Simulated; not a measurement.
# (PbSe)2(SnTe)2 [001] superlattice, started as rocksalt type: from the cell to its phonons

Aim: the phonons of (PbSe)2(SnTe)2 [001] superlattice, started as rocksalt type at a cell relaxed beforehand at this level.

Main program and level: unnamed code; DFT PBEsol, scalar-relativistic, plane waves, PAW.

The structure was built from a prototype and need not be the compound's stable phase.

### 1. The structure

The structure is tetragonal, space group P4/nmm (No. 129). Conventional cell: a = 4.384 Å, b = 4.384 Å, c = 12.378 Å, α = 90.00°, β = 90.00°, γ = 90.00°. Nearest to Pb lie 5 Se at 3.08 to 3.10 Å and 1 Te at 3.18 Å. Nearest to Se lie 1 Sn at 2.93 Å and 5 Pb at 3.08 to 3.10 Å. Nearest to Sn lie 1 Se at 2.93 Å and 5 Te at 3.10 to 3.19 Å. Nearest to Te lie 5 Sn at 3.10 to 3.19 Å and 1 Pb at 3.18 Å. Farther neighbours and most contacts between anions are not listed.

### 2. Linear response at the zone centre

The cell comes from relaxations at this level that are not shown. The zone centre is the only wavevector solved here; it holds the modes that light can see, as far as symmetry allows. No field response is asked.

Input file input.yaml:

```yaml
crystal:
  lattice:
    - [3.0996958321, 3.0996958321, 0.0]
    - [-3.0996958321, 3.0996958321, 0.0]
    - [0.0, 0.0, 12.3783294136]
  atoms:
    - { symbol: Pb, position: [0.0, 0.0, 0.0047472054] }
    - { symbol: Pb, position: [0.5, 0.5, 0.2452527946] }
    - { symbol: Se, position: [0.5, 0.5, -0.0032791669] }
    - { symbol: Se, position: [0.0, 0.0, 0.2532791669] }
    - { symbol: Sn, position: [0.0, 0.0, 0.4901882843] }
    - { symbol: Sn, position: [0.5, 0.5, 0.7598117157] }
    - { symbol: Te, position: [0.5, 0.5, 0.5023056161] }
    - { symbol: Te, position: [0.0, 0.0, 0.7476943839] }
kpoints:
  mp_grid: { grid: [8, 8, 4] }
hamiltonian:
  xc: pbesol
scf:
  occupations: { method: gaussian, width: 0.01 }
output:
  eigenvalues: true
phonons:
  method: dfpt
```

Launch:

```bash
$ dft run input.yaml --threads 8 --pin off --max-ram 14336MiB --backend cpu --events-out ev --progress --plain --runs-dir out
```

Numbers of over 12 decimals in the logs are rounded to 6 here.

Log:

```text
zone centre: on kpoints.mp_grid the ground state, and the responses unless they are solved on pairs of k-points, stand on 63 of the mesh's 256 k-points, reduced under 4 symmetry operations, with k and −k counted as one. Each operation leaves every solved displacement unchanged or reverses it
Engine: dft, x86_64-unknown-linux-gnu
Pseudopotentials: kind: paw
Pseudopotential: Pb, paw, valence charge 14, recommended cutoff 420 eV (normal), Pb.paw
Pseudopotential: Se, paw, valence charge 16, recommended cutoff 420 eV (normal), Se.paw
Pseudopotential: Sn, paw, valence charge 14, recommended cutoff 420 eV (normal), Sn.paw
Pseudopotential: Te, paw, valence charge 16, recommended cutoff 420 eV (normal), Te.paw
Functional definition: PBEsol
  exchange = pbesol_x
  correlation = pbesol_c
Crystal: 8 atoms, lattice volume = 237.865 Å³
Basis set: ecut = 420 eV, 4721 PW (Γ), exchange–correlation on 60×60×192 points (8 copies of the dense FFT grid, shifted against one another)
Bands: 72, of which v1, the nominal top of the filled ones, is band 60 counted from 1 (59 counted from 0)
Symmetry: 16 space group operations
k-points: 63 of 256 (irreducible under 4 space group operations, time reversal used)
Non-local potential: Pb, projectors of the file, l = 0: 2, l = 1: 2, l = 2: 2, l = 3: 2
Non-local potential: Se, projectors of the file, l = 0: 2, l = 1: 2, l = 2: 3, l = 3: 1
Non-local potential: Sn, projectors of the file, l = 0: 2, l = 1: 2, l = 2: 2, l = 3: 2
Non-local potential: Te, projectors of the file, l = 0: 2, l = 1: 2, l = 2: 2, l = 3: 2
PAW form: soft (Blöchl's): semilocal exchange-correlation on the pseudo side does not see the compensation charge
PAW frozen core: Pb, regenerated for the run's functional, and the local potential with it (the file was generated under x = pbe(κ = 0.804, μ = 0.219515), c = pbe(β = 0.066725))
PAW frozen core: Se, regenerated for the run's functional, and the local potential with it (the file was generated under x = pbe(κ = 0.804, μ = 0.219515), c = pbe(β = 0.066725))
PAW frozen core: Sn, regenerated for the run's functional, and the local potential with it (the file was generated under x = pbe(κ = 0.804, μ = 0.219515), c = pbe(β = 0.066725))
PAW frozen core: Te, regenerated for the run's functional, and the local potential with it (the file was generated under x = pbe(κ = 0.804, μ = 0.219515), c = pbe(β = 0.066725))
PAW one-centre angular grid: Pb, 590 points (default); XC on 64 Gauss nodes
PAW one-centre angular grid: Se, 590 points (default); XC on 64 Gauss nodes
PAW one-centre angular grid: Sn, 590 points (default); XC on 64 Gauss nodes
PAW one-centre angular grid: Te, 590 points (default); XC on 64 Gauss nodes
Initial density: superposition of atomic densities (neutral atoms: chi_scale 0, normalization atom), corrected by the library's trained network
Initial wavefunctions: pseudopotential atomic-orbital guess
Functional: x = pbesol(κ = 0.804, μ = 0.123457), c = pbesol(β = 0.046)
SCF iter   1: F=—  HF=-60064.061112 eV  |F-HF|=—  |Δ(HF+E_count)|=         —  Δρ=2.62e-3  dr2=4.27e-2  ethr=1.77e-3  ⟨swp⟩=6.9  Hψ=17829  notcnv=0  defer=12
preconditioner: auto → Resta (q_TF=auto, 2.434 Å⁻¹)  ε∞=3.0  [insulator: Δε(μ)=0.240 eV  Ē_g=15.267 eV  σ=0.010 eV  W_gap=1.00  n_scr=56 (ndim 8)  ℏωp=21.5 eV  f_vac=0.013  D(μ)=0.00/eV (n_scr^D=0)  ε∞_Penn≈3.0]
SCF iter   2: F=—  HF=-60064.046002 eV  |F-HF|=—  |Δ(HF+E_count)|=   1.51e-2  Δρ=1.24e-3  dr2=6.69e-3  ethr=3.56e-5  ⟨swp⟩=3.0  Hψ=7065  notcnv=0  defer=380
SCF iter   3: F=—  HF=-60064.044800 eV  |F-HF|=—  |Δ(HF+E_count)|=   1.20e-3  Δρ=5.25e-4  dr2=1.74e-3  ethr=5.58e-6  ⟨swp⟩=2.7  Hψ=7337  notcnv=0  defer=380
SCF iter   4: F=—  HF=-60064.044612 eV  |F-HF|=—  |Δ(HF+E_count)|=   1.88e-4  Δρ=2.06e-4  dr2=1.17e-4  ethr=1.45e-6  ⟨swp⟩=2.0  Hψ=5057  notcnv=0  defer=380
SCF iter   5: F=—  HF=-60064.044632 eV  |F-HF|=—  |Δ(HF+E_count)|=   2.03e-5  Δρ=7.47e-5  dr2=1.46e-5  ethr=9.78e-8  ⟨swp⟩=2.0  Hψ=4978  notcnv=0  defer=380
SCF iter   6: F=—  HF=-60064.044640 eV  |F-HF|=—  |Δ(HF+E_count)|=   8.01e-6  Δρ=1.51e-5  dr2=7.59e-7  ethr=1.22e-8  ⟨swp⟩=2.0  Hψ=5284  notcnv=0  defer=380
SCF iter   7: F=—  HF=-60064.044612 eV  |F-HF|=—  |Δ(HF+E_count)|=   2.85e-5  Δρ=5.38e-6  dr2=7.18e-8  ethr=6.33e-10  ⟨swp⟩=2.0  Hψ=8059  notcnv=0  defer=380
SCF iter   8: F=—  HF=-60064.044612 eV  |F-HF|=—  |Δ(HF+E_count)|=   2.97e-9  Δρ=1.66e-6  dr2=5.84e-9  ethr=5.98e-11  ⟨swp⟩=2.0  Hψ=7936  notcnv=0  defer=380
SCF iter   9: F=—  HF=-60064.044612 eV  |F-HF|=—  |Δ(HF+E_count)|=   6.14e-9  Δρ=4.22e-7  dr2=4.30e-10  ethr=4.87e-12  ⟨swp⟩=2.2  Hψ=6717  notcnv=0  defer=380
SCF iter  10: F=—  HF=-60064.044612 eV  |F-HF|=—  |Δ(HF+E_count)|=  3.42e-10  Δρ=1.29e-7  dr2=5.81e-11  ethr=1.00e-12  ⟨swp⟩=3.0  Hψ=7966  notcnv=0  defer=380
SCF iter  11: F=-60064.044612 eV  HF=-60064.044612 eV  |F-HF|=0.00e0  |Δ(HF+E_count)|=  2.18e-11  Δρ=2.87e-8  dr2=2.29e-12  ethr=1.00e-12  ⟨swp⟩=12.6  Hψ=26745  notcnv=0
SCF 1 converged in 11 iterations: F = -60064.044612 eV  dr2 = 2.29e-12
  greatest PAW one-centre occupation: 1.000 electrons in one spin orbital (limit 2), on the Se atom at site 3 (counted from 0), in its partial waves of l = 2
DFPT response loops at Γ: preconditioner auto → Resta (q_TF=auto, 2.434 Å⁻¹)  ε∞=16.8 (no band partly filled); β = 1.00, the filter's whole step (`scf.mixing.beta` (0.50) is not read by the response loops at its default; to damp them type it under 1.00, their step now; it binds the ground state too); Broyden in place of MSR1
SCF converged after 11 iterations
Free energy (F): -60064.044612 eV
Harris-Foulkes:  -60064.044612 eV  (|F-HF|=0.00e0)
Internal energy: -60064.044612 eV  (E = F + TS)
E sigma→0 (E₀):  -60064.044612 eV
Fermi energy:    9.479313 eV
--- Per-component energies (eV) ---
  E_band       = -1560.875365
  E_kinetic    = 1546.113380
  E_local      = -11350.904382  (includes V_loc(G=0)·N_el)
  E_nonlocal   = -1158.717741
  E_hartree    = 5979.123836
  E_xc         = -1653.034587
  E_vxc        = -866.865174  (∫ρ·V_xc dr)
  E_paw        = -41536.828115  (= ΣΔE_a)
  E_vpaw       = -1688.747709  (= ΣTr[D̂ρ^β])
  E_aug_tail   = -0.001402  (compensation charges beyond the density's cutoff)
  E_ewald      = -11893.256046
  E_core_change = 3.460444  (= ΣΔE_core)
  E_smearing   = -0.000000  (= −TS)
  E_closure    = 0.000000  (closes the sum)
  Σ components = -60064.044612   (vs F -60064.044612, Δ=0.00e0)
--- Band table (eV; the first three rows and the last of 63) ---
  k-point 0: bands = [... 56 lower, 7.3407, 7.3407, 7.5304, 7.7461, 11.3711, 11.5726, 11.9724, 12.8317, ... 8 higher]
  k-point 1: bands = [... 56 lower, 7.2752, 7.2752, 7.5679, 8.5435, 10.6640, 11.9987, 12.6363, 12.6374, ... 8 higher]
  k-point 2: bands = [... 56 lower, 7.1608, 7.1608, 8.0748, 8.4719, 11.0683, 11.6116, 12.0316, 12.5131, ... 8 higher]
  k-point 62: bands = [... 56 lower, 6.6823, 6.6823, 7.1062, 7.1062, 12.4985, 12.4985, 12.7192, 12.7192, ... 8 higher]
--- Phonons (Γ-DFPT): 8 representative perturbations + reference, on 63 of 256 k-points (Σ response iterations 27) ---
  k mesh reduced under 4 symmetry operations, with k and −k counted as one. Each operation leaves every solved displacement unchanged or reverses it
  ASR residual: 1.367e-4 → 0.000e0 eV/Å²; symmetrization residual: 4.911e-5 eV/Å²
  ASR residual per site (eV/Å²): 1.37e-4 1.37e-4 5.50e-5 5.50e-5 1.34e-4 1.34e-4 7.26e-5 7.26e-5
  Γ frequencies (cm⁻¹): 0.00 0.00 0.00 20.89 20.89 26.01 26.01 32.68 32.68 46.53 46.53 46.89 48.25 65.49 65.49 76.61 76.61 80.03 84.45 87.12 87.12 88.23 112.22 119.48
  non-analytic LO–TO correction: not included (Born effective charges unavailable; polar crystals: no LO–TO splitting at Γ)
```

Wall time 2 min (8 threads of Intel Xeon 6975P-C (Granite Rapids), shared host); peak memory 4 GiB.

The column dr2 measures how far the density is from self-consistency, as an energy; F and HF (Harris–Foulkes) agree once it is small.

Numbers from this step:

* gap on the k-mesh: 0.2132 eV
* volume per atom: 29.73 Å³
* sum-rule residual before enforcement: 1.37e-4 eV/Å²
* point group: 4/mmm
* highest optical mode at the zone centre (no LO-TO term): 119.5 cm⁻¹
* lowest optical zone-centre mode: 20.89 cm⁻¹

Without the LO-TO term. Patterns of degenerate modes are one choice out of their space. The modes at Γ (shares of kinetic energy by element, %):

```csv
mode,frequency (cm⁻¹),symmetry,Pb %,Se %,Sn %,Te %
1,0.0,acoustic,39,15,22,24
2,0.0,acoustic,39,15,22,24
3,0.0,acoustic,39,15,22,24
4,20.9,Eu,57,2,8,33
5,20.9,Eu,57,2,8,33
6,26.0,Eg,67,10,14,9
7,26.0,Eg,67,10,14,9
8,32.7,Eg,27,0,46,27
9,32.7,Eg,27,0,46,27
10,46.5,Eu,0,61,39,0
11,46.5,Eu,0,61,39,0
12,46.9,A1g,60,2,32,6
13,48.2,A2u,26,24,13,37
14,65.5,Eg,6,90,4,0
15,65.5,Eg,6,90,4,0
16,76.6,Eu,4,22,32,43
17,76.6,Eu,4,22,32,43
18,80.0,A1g,14,0,54,32
19,84.5,A1g,21,36,4,39
20,87.1,Eg,0,0,36,64
21,87.1,Eg,0,0,36,64
22,88.2,A2u,34,3,62,1
23,112.2,A2u,1,58,3,38
24,119.5,A1g,6,62,9,23
```

Displacements in mode 5 (20.9 cm⁻¹), the largest set to 1:
```
Pb1  1.00  0.09  0.00
Pb2  1.00  0.09  0.00
Se3 -0.33 -0.03  0.00
Se4 -0.33 -0.03  0.00
Sn5 -0.48 -0.04  0.00
Sn6 -0.48 -0.04  0.00
Te7 -0.97 -0.09  0.00
Te8 -0.97 -0.09  0.00
```

Displacements in mode 9 (32.7 cm⁻¹), the largest set to 1:
```
Pb1  0.57  0.03  0.00
Pb2 -0.57 -0.03  0.00
Se3 -0.07  0.00  0.00
Se4  0.07  0.00  0.00
Sn5  1.00  0.05  0.00
Sn6 -1.00 -0.05  0.00
Te7  0.74  0.04  0.00
Te8 -0.74 -0.04  0.00
```

Before it was imposed, the acoustic sum rule was missed by 1.4e-4 eV/Å². Small misses are needed for a sound result but don't prove that mesh and cutoff are converged. The lowest optical mode is real, 20.9 cm⁻¹.

### 3. Another isotope, element Pb, natural mass 207.2 amu

An isotope changes the mass and not the force constants, so no new electronic calculation is needed; the shifts show which modes move this element.

The same force constants with the mass of Pb changed from 207.200 to 203.973 u (phonopy, no LO-TO term). Both lists are sorted by frequency; levels can cross, so a row need not hold one and the same mode. Modes under 3 cm⁻¹ are left out. Isotope shifts, by row:

```csv
q,rank,natural mass (cm⁻¹),changed mass (cm⁻¹)
0 0 0,4,20.89,20.98
0 0 0,5,20.89,20.98
0 0 0,6,26.01,26.15
0 0 0,7,26.01,26.15
0 0 0,8,32.68,32.75
0 0 0,9,32.68,32.75
0 0 0,10,46.53,46.53
0 0 0,11,46.53,46.53
0 0 0,12,46.89,47.11
0 0 0,13,48.25,48.35
0 0 0,14,65.49,65.53
0 0 0,15,65.49,65.53
0 0 0,16,76.61,76.63
0 0 0,17,76.61,76.63
0 0 0,18,80.03,80.12
0 0 0,19,84.45,84.59
0 0 0,20,87.12,87.12
0 0 0,21,87.12,87.12
0 0 0,22,88.23,88.47
0 0 0,23,112.2,112.2
0 0 0,24,119.5,119.5
```

A mode of this element alone would shift by +0.79 %. The highest zone-centre frequency without the field goes from 119.5 to 119.5 cm⁻¹ (+0.1 %). The product of the frequency ratios over all optical modes at Γ is 1.039; the product rule, (m/m′)^(3k/2) (M′/M)^(3/2) with k = 2 such atoms and M the mass of the cell, gives 1.039.

### 4. Isotope substitution, element Se, natural mass 78.971 amu

The same for Se, from 78.97 to 81.92 u.

The same force constants with the mass of Se changed from 78.971 to 81.917 u (phonopy, no LO-TO term). Both lists are sorted by frequency; levels can cross, so a row need not hold one and the same mode. Modes under 3 cm⁻¹ are left out. Isotope shifts, by row:

```csv
q,rank,natural mass (cm⁻¹),changed mass (cm⁻¹)
0 0 0,4,20.89,20.88
0 0 0,5,20.89,20.88
0 0 0,6,26.01,25.97
0 0 0,7,26.01,25.97
0 0 0,8,32.68,32.68
0 0 0,9,32.68,32.68
0 0 0,10,46.53,46.01
0 0 0,11,46.53,46.01
0 0 0,12,46.89,46.87
0 0 0,13,48.25,48.04
0 0 0,14,65.49,64.43
0 0 0,15,65.49,64.43
0 0 0,16,76.61,76.31
0 0 0,17,76.61,76.31
0 0 0,18,80.03,80.03
0 0 0,19,84.45,83.88
0 0 0,20,87.12,87.11
0 0 0,21,87.12,87.11
0 0 0,22,88.23,88.19
0 0 0,23,112.2,111
0 0 0,24,119.5,118.2
```

A mode of this element alone would shift by -1.81 %. The highest zone-centre frequency without the field goes from 119.5 to 118.2 cm⁻¹ (-1.1 %). The product of the frequency ratios over all optical modes at Γ is 0.904; the product rule, (m/m′)^(3k/2) (M′/M)^(3/2) with k = 2 such atoms and M the mass of the cell, gives 0.903.

### 5. Isotope substitution, element Sn, natural mass 118.71 amu

The same for Sn, from 118.71 to 123.91 u.

The same force constants with the mass of Sn changed from 118.710 to 123.905 u (phonopy, no LO-TO term). Both lists are sorted by frequency; levels can cross, so a row need not hold one and the same mode. Modes under 3 cm⁻¹ are left out. Isotope shifts, by row:

```csv
q,rank,natural mass (cm⁻¹),changed mass (cm⁻¹)
0 0 0,4,20.89,20.85
0 0 0,5,20.89,20.85
0 0 0,6,26.01,25.93
0 0 0,7,26.01,25.93
0 0 0,8,32.68,32.36
0 0 0,9,32.68,32.36
0 0 0,10,46.53,46.14
0 0 0,11,46.53,46.14
0 0 0,12,46.89,46.56
0 0 0,13,48.25,48.12
0 0 0,14,65.49,65.44
0 0 0,15,65.49,65.44
0 0 0,16,76.61,76.11
0 0 0,17,76.61,76.11
0 0 0,18,80.03,79.11
0 0 0,19,84.45,84.38
0 0 0,20,87.12,86.47
0 0 0,21,87.12,86.47
0 0 0,22,88.23,87.07
0 0 0,23,112.2,112.2
0 0 0,24,119.5,119.3
```

A mode of this element alone would shift by -2.12 %. The highest zone-centre frequency without the field goes from 119.5 to 119.3 cm⁻¹ (-0.2 %). The product of the frequency ratios over all optical modes at Γ is 0.892; the product rule, (m/m′)^(3k/2) (M′/M)^(3/2) with k = 2 such atoms and M the mass of the cell, gives 0.892.

### 6. Isotope substitution, element Te, natural mass 127.6 amu

The same for Te, from 127.60 to 129.91 u.

A mode of this element alone would shift by -0.89 %. The highest zone-centre frequency without the field goes from 119.5 to 119.2 cm⁻¹ (-0.2 %). The product of the frequency ratios over all optical modes at Γ is 0.954; the product rule, (m/m′)^(3k/2) (M′/M)^(3/2) with k = 2 such atoms and M the mass of the cell, gives 0.954.

### 7. What came out

```
space group (within 0.01 Å)                             : P4/nmm
volume per atom                                         : 29.7 Å³
gap on the k-mesh                                       : 0.213 eV
highest optical mode at the zone centre (no LO-TO term) : 119 cm⁻¹
lowest optical zone-centre mode                         : 20.9 cm⁻¹
imaginary modes at Γ (the only wavevector solved)       : none
```

In words: The structure is stable against zone-centre distortions, since no mode there is imaginary; other wavevectors were not solved, so zone-boundary instabilities are untested. Without the field, the optical modes at Γ span 21 to 119 cm⁻¹. No dispersion was computed. Spin-orbit coupling is left out, which can matter for the heavy elements here. The starting cell was built on a prototype and not taken from a measurement, so the phase need not exist. These are harmonic frequencies at zero temperature: anharmonic shifts, linewidths and thermal expansion are left out.

[Logs are printed without paths, hosts, clocks, repeated set-up lines and the standing remarks that a program may print on its own settings, such as how far it seeks lower states.]

[Hosts, paths, dates, database ids (printed as entryN), source tags and the programs' standing remarks are cut or masked in the printed files.]
